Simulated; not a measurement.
# One crystal, many levels of theory: WSSe/WSSe/WSSe (multilayer of trigonal-prismatic sheets), part 2 of 2

What gap does each level of theory give for WSSe/WSSe/WSSe (multilayer of trigonal-prismatic sheets), and in what time?

Density functionals, hybrids and G0W0, plane waves, PAW. Known limits of the many-body steps: finite bands, screening cutoff and k mesh; no spin-orbit coupling in G0W0; screening cutoff under 40 eV in some runs.

So far. Step 3 (LDA+SOC on the 9×9×1 mesh): Over mesh and listed points the gap is 0.266 eV, from k = (0.333, 0.333, 0.000) to k = (0.167, 0.167, 0.000). The least direct gap found is 0.417 eV, at k = (0.333, 0.333, 0.000). LDA+SOC against LDA: 0.266 − 0.427 = −0.161 eV. Mesh, set of files and cutoff are the same, but the valence top lies at another k point, so this need not be the shift of one pair of states.

In doubt: masses and optical values from hybrid runs of this build are listed as unsure (step 6), which bears on the screening that GW takes from such a start.

### Step 5. G0W0@LDA, 9×9×1 mesh, 638 empty bands, screening to 70 eV, PAW set soft_1 files

G0W0 replaces the xc potential by a self-energy built once from the orbitals of the start. Levels are corrected in the window of bands that the input names, at points of the mesh.

This step: G0W0 on LDA, plane waves, PAW; PAW set soft_1.

File input.yaml:

```yaml
crystal:
  lattice:
    - [3.1867613034, 0.0, 0.0]
    - [-1.5933806517, 2.7598162445, 0.0]
    - [0.0, 0.0, 54.6]
  atoms:
    - { symbol: W, position: [0.3333333333, 0.6666666667, 0.3873155061] }
    - { symbol: S, position: [0.6666666667, 0.3333333333, 0.415326609] }
    - { symbol: Se, position: [0.6666666667, 0.3333333333, 0.3562229381] }
    - { symbol: W, position: [0.6666666667, 0.3333333333, 0.5015781352] }
    - { symbol: S, position: [0.3333333333, 0.6666666667, 0.5295834703] }
    - { symbol: Se, position: [0.3333333333, 0.6666666667, 0.4704310147] }
    - { symbol: W, position: [0.3333333333, 0.6666666667, 0.6158240096] }
    - { symbol: S, position: [0.6666666667, 0.3333333333, 0.6437770619] }
    - { symbol: Se, position: [0.6666666667, 0.3333333333, 0.5846717375] }
  periodic: [true, true, false]
kpoints:
  mp_grid: { grid: [9, 9, 1] }
hamiltonian:
  xc: lda
  pseudopotentials: { kind: paw, paw: { folder: soft_1 }, xc_functional: pbe }
scf:
  occupations: { method: fixed }
  convergence: { dr2_threshold: 1.0e-10 }
gw:
  n_empty_bands: 638
  ecut_chi: 70.0
  qp_bands: [v3, c3]
  qp_kpoints: band_edges
  screening: { model: contour_deformation }
```

On the command line:

```sh
$ dft run input.yaml --threads 3 --pin off --max-ram 92160MiB --backend cuda --events-out ev --progress --plain --runs-dir out --devices 1 --max-vram 13GiB
```

Numbers of over 12 decimals in the logs are rounded to 6 here.

Output:

```text
GPUs: using 1 of 1 available (devices: 1).
[...]
GPU FFT provider: cuFFT
GPU libraries: cuBLAS 13.8.2, cuFFT 12.4.0, cuSOLVER 12.3.4
Crystal: 9 atoms, lattice volume = 480.200 Å³
Basis set: ecut = 420 eV, 9471 PW (Γ)
Bands: 65, of which v1, the nominal top of the filled ones, is band 54 counted from 1 (53 counted from 0)
Symmetry: 6 space group operations
[...]
k-points: 12 of 81 (time reversal used)
[...]
11    53     -5.7118   -18.5161     0.5153   -18.2245  0.7566    -5.4888    -5.4881  root *
    11    54     -5.0871   -18.5540     0.4965   -18.2685  0.7524    -4.8766    -4.8760  root *
    11    55     -4.4039   -15.7706    -3.6378   -20.2298  0.7508    -3.5699    -3.5827  root *
    11    56     -3.7996   -15.7726    -3.6519   -20.2337  0.7545    -2.9785    -2.9905  root *
    11    57     -3.3978   -12.0719    -4.0637   -16.8746  0.7611    -2.6468    -2.6589  root *
[key lines of the parts left out:]
SCF converged after 23 iterations
Free energy (F): -49157.157871 eV
Fermi energy:    -4.942247 eV
```

Run time: 2.9 min. Hardware: 1 × NVIDIA H100 80GB HBM3 (shared by 6 runs) with 3 threads of AMD EPYC 7R13 (Zen 3), shared host; peak memory 3.7 GiB.

Numbers from this step:

* bands summed: 692
* plane waves in the screening matrix: 627
* G0W0 gap over the corrected points: 1.036 eV
* k of the valence top: 0, 0, 0
* k of the conduction bottom: 0.1111, 0.2222, 0
* starting gap on the mesh: 0.5160 eV
* Z at the valence top: 0.7518
* Z at the conduction bottom: 0.7596
* least direct G0W0 gap over the corrected points: 1.293 eV

Over 11 of 12 irreducible mesh points the G0W0 gap is 1.036 eV, from k = Γ to k = (0.111, 0.222, 0.000). The LDA gap of this run on the mesh is 0.516 eV. The two states that bound the G0W0 gap lie that far apart at the start, so the correction of the gap is 1.036 − 0.516 = +0.520 eV. The program's warnings for this run: eigensolver not converged; metallic iterate.

### Step 6. G0W0@HSE06, 9×9×1 mesh, 296 empty bands, screening to 42 eV, PAW set soft_1 files

This step: G0W0 on HSE06, plane waves, PAW; PAW set soft_1.

input.yaml: that of step 5 with these lines changed.

```diff
@@ -19,10 +19,9 @@
 hamiltonian:
-  xc: lda
-  pseudopotentials: { kind: paw, paw: { folder: soft_1 }, xc_functional: pbe }
+  xc: hse06
+  pseudopotentials: { kind: paw, paw: { folder: soft_1 } }
 scf:
   occupations: { method: fixed }
-  convergence: { dr2_threshold: 1.0e-10 }
 gw:
-  n_empty_bands: 638
-  ecut_chi: 70.0
+  n_empty_bands: 296
+  ecut_chi: 42
   qp_bands: [v3, c3]
```

Output:

```text
GPUs: using 1 of 1 available (devices: 1).
[...]
GPU FFT provider: cuFFT
GPU libraries: cuBLAS 13.8.2, cuFFT 12.4.0, cuSOLVER 12.3.4
Crystal: 9 atoms, lattice volume = 480.200 Å³
Basis set: ecut = 420 eV, 9471 PW (Γ)
Bands: 65, of which v1, the nominal top of the filled ones, is band 54 counted from 1 (53 counted from 0)
Symmetry: 6 space group operations
[...]
k-points: 12 of 81 (time reversal used)
[...]
1    52     -6.3781   -18.9701     1.6568   -17.7625  0.7864    -5.9313    -5.9289  root
     1    53     -5.8423   -18.8356     1.4283   -17.8527  0.7838    -5.3990    -5.3969  root
[...]
11    54     -5.1155   -18.4363     0.8056   -18.0392  0.7843    -4.7085    -4.7070  root
    11    55     -4.1002   -15.6130    -3.1014   -19.4505  0.7831    -3.3568    -3.3640  root
    11    56     -3.4054   -15.6154    -3.1155   -19.4551  0.7861    -2.6747    -2.6812  root
    11    57     -2.8453   -11.8007    -3.6413   -15.9491  0.7905    -2.3341    -2.3382  root
[key lines of the parts left out:]
Free energy (F): -50286.023643 eV
Fermi energy:    -5.012845 eV
```

It took 5.7 min on 1 × NVIDIA H100 80GB HBM3 (shared by 6 runs) with 3 threads; peak memory 7.1 GiB; 9.7 min of CPU time.

This step gave:

| Quantity | Value |
| --- | --- |
| bands summed | 350 |
| plane waves in the screening matrix | 315 |
| G0W0 gap over the corrected points | 1.123 eV |
| k of the valence top | 0, 0, 0 |
| k of the conduction bottom | 0.1111, 0.2222, 0 |
| starting gap on the mesh | 0.9127 eV |
| Z at the valence top | 0.7844 |
| Z at the conduction bottom | 0.7900 |
| least direct G0W0 gap over the corrected points | 1.343 eV |

Over 10 of 12 irreducible mesh points the G0W0 gap is 1.123 eV, from k = Γ to k = (0.111, 0.222, 0.000). The HSE06 gap of this run on the mesh is 0.913 eV. Other states bound it: the two that bound the G0W0 gap lie 0.970 eV apart in HSE06, so state for state the correction is 1.123 − 0.970 = +0.153 eV, while gap against gap it is 1.123 − 0.913 = +0.210 eV. G0W0@HSE06 against G0W0@LDA with 692 bands: 1.123 − 1.036 = +0.087 eV. The runs also differ in empty bands (638 and 296) and screening cutoff (eV) (70.0 and 42), so how much of this comes from the start alone is not known. The program's warnings for this run: metallic iterate.

### Step 7. All levels together

Each gap is the least one over the points named; times are wall times on shared hosts, not benchmarks. A G0W0 time includes the run's own self-consistent start. Runs with listed points see these and the mesh alone, so an edge that moves elsewhere is missed. Rows marked * are further runs, not shown as steps, whose inputs differ from the G0W0 step on the same start in the columns given; solver thresholds can differ too.

```
     level   mesh       files, cutoff  bands summed, screening                            points  gap (eV)            valence top      conduction bottom  least direct gap (eV)     time
       LDA  9×9×1  soft_1 PAW, 420 eV                        -                     mesh and path     0.427                      Γ  (0.167, 0.167, 0.000)                  0.683     11 s
   LDA+SOC  9×9×1  soft_1 PAW, 420 eV                        -            mesh and listed points     0.266  (0.333, 0.333, 0.000)  (0.167, 0.167, 0.000)                  0.417     18 s
     HSE06  9×9×1  soft_1 PAW, 420 eV                        -            mesh and listed points     0.874                      Γ  (0.167, 0.167, 0.000)                  1.016  1.7 min
 G0W0@LDA*  9×9×1  soft_1 PAW, 420 eV               309, 38 eV  11 of 12 irreducible mesh points     0.987                      Γ  (0.111, 0.222, 0.000)                  1.311     79 s
  G0W0@LDA  9×9×1  soft_1 PAW, 420 eV               692, 70 eV  11 of 12 irreducible mesh points     1.036                      Γ  (0.111, 0.222, 0.000)                  1.293  2.9 min
G0W0@HSE06  9×9×1  soft_1 PAW, 420 eV               350, 42 eV  10 of 12 irreducible mesh points     1.123                      Γ  (0.111, 0.222, 0.000)                  1.343  5.7 min
```

### Step 8. Summary of results

| Quantity | Value |
| --- | --- |
| LDA, over mesh and path | 0.427 eV |
| LDA+SOC, over mesh and listed points | 0.266 eV |
| HSE06, over mesh and listed points | 0.874 eV |
| G0W0@LDA (692 bands, 9×9×1), over 11 of 12 irreducible mesh points | 1.036 eV |
| G0W0@HSE06, over 10 of 12 irreducible mesh points | 1.123 eV |
| known limits | finite bands, screening cutoff and k mesh; no spin-orbit coupling in G0W0; screening cutoff under 40 eV in some runs |

**Reading.** The rows run from 0.266 eV (LDA+SOC) to 1.123 eV (G0W0@HSE06). They differ in bands and screening cutoff of G0W0 and the points over which the gap was sought as well as in level, so only pairs that share these are like for like. HSE06 against LDA: 0.874 − 0.427 = +0.447 eV, with the same mesh, files and cutoff, and both edges at the same k points. G0W0@LDA (692 bands, 9×9×1) moves the gap of its own start on the mesh by 1.036 − 0.516 = +0.520 eV, between the same two levels. Over mesh and path, LDA puts the conduction bottom at k = (0.167, 0.167, 0.000), where no G0W0 correction was computed. The G0W0 gap over the whole zone is therefore not known from this run; at its settings it can only be equal to or under the 1.036 eV found, and no correction is carried over from another point. For the start itself the gap is 0.427 eV over mesh and path and 0.516 eV on the mesh of the G0W0 run. G0W0@HSE06 moves the gap of its own start on the mesh by 1.123 − 0.913 = +0.210 eV, with other states at the edges (they lie 0.970 eV apart at the start). Over mesh and listed points, HSE06 puts the conduction bottom at k = (0.167, 0.167, 0.000), where no G0W0 correction was computed. The G0W0 gap over the whole zone is therefore not known from this run; at its settings it can only be equal to or under the 1.123 eV found, and no correction is carried over from another point. For the start itself the gap is 0.874 eV over mesh and listed points and 0.913 eV on the mesh of the G0W0 run. What spin-orbit coupling does to the G0W0 levels was not computed, so no sum with the G0W0 gap is formed. For G0W0@LDA: from 309 bands and 38 eV to 692 bands and 70 eV the gap moves by 1.036 − 0.987 = +0.049 eV; bands and screening cutoff rise together, so their parts are not told apart. Two runs can't test a law of convergence, so the limit is not known. The other G0W0 rows are shown at one basis each (350 bands), so their distance from the limit is not known here. For G0W0@LDA (692 bands, 9×9×1): the program's warnings for this run: eigensolver not converged; metallic iterate. For G0W0@HSE06: the program's warnings for this run: metallic iterate. For the further run with 309 bands on the 9×9×1 mesh, the program warns: metallic iterate. The G0W0 runs are scalar-relativistic. No pair of G0W0 runs that differ in the mesh alone is shown (9×9×1 is a supercell whose nearest images lie 29 Å apart), so the error from the mesh is not known here. G0W0 is shown with one set of atomic data (soft_1 PAW), so the error from the files is not known here. A screening cutoff under 40 eV is crude: G0W0@LDA with 309 bands at 38 eV.

[Paths, hosts, dates, memory and timing lines, banners, echoed tables and standing remarks are left out of the program output.]

[Logs are printed without paths, hosts, clocks, repeated set-up lines and the standing remarks that a program may print on its own settings, such as how far it seeks lower states.]

[Runs of the session that timed out or met a known fault of the program may be left out.]

[Cells called generated may have been cut or substituted from an entry of the Crystallography Open Database or the Materials Project.]

[Hosts, paths, dates, database ids (printed as entryN), source tags and the programs' standing remarks are cut or masked in the printed files.]
